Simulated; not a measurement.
**What do other settings change for bare Al-Cu alloy nanowire along [110] (26 atoms)?**

The cell holds 26 atoms: 13 Cu and 13 Al. Cell: a = 17.100 Å, b = 14.728 Å, c = 5.162 Å, α = 90.0°, β = 90.0°, γ = 90.0°. It derives from Al (fcc) and Cu. Hexagon section of size parameter 4.53 Å cut from fcc Al (a = 4.05 Å) along [110], 2 periods, 9 Å of vacuum, 13 atoms Cu at random; minimised with a classical potential (one cell length free). Vacuum lies along a and b. The structure repeats along c.

Geometry: as built.

Reference run: Kohn-Sham DFT, PBE, PAW (set soft_2), plane waves, cutoff 420 eV, k-mesh 1×1×4, fermi-dirac smearing of 0.1 eV.

* r.m.s. force component: 0.2179 eV/Å
* spacing of highest filled and lowest empty level: 0.1285 eV
* SCF cycles: 11
* time: 43 s on 4 threads of Arm Neoverse V1, shared host

Variants, in no order:
A. functional r2SCAN (500 eV)
B. support functions medium
C. Γ point alone
D. k-mesh 1×1×5

Q: Order the variants from the smallest to the largest r.m.s. change of the forces.

B, D, A, C.

| variant | Δ force, r.m.s. (meV/Å) | share of r.m.s. force (%) |
| --- | --- | --- |
| B. support functions medium | 0.859 | 0.394 |
| D. k-mesh 1×1×5 | 36.1 | 16.6 |
| A. functional r2SCAN (500 eV) | 113 | 51.9 |
| C. Γ point alone | 335 | 154 |

The cell is under 6 Å thick along one periodic direction, so every atom has periodic images of itself close by, which move with it and show among its neighbours and in g(r).

[Hosts, paths, dates, database ids (printed as entryN), source tags and the programs' standing remarks are cut or masked in the printed files.]
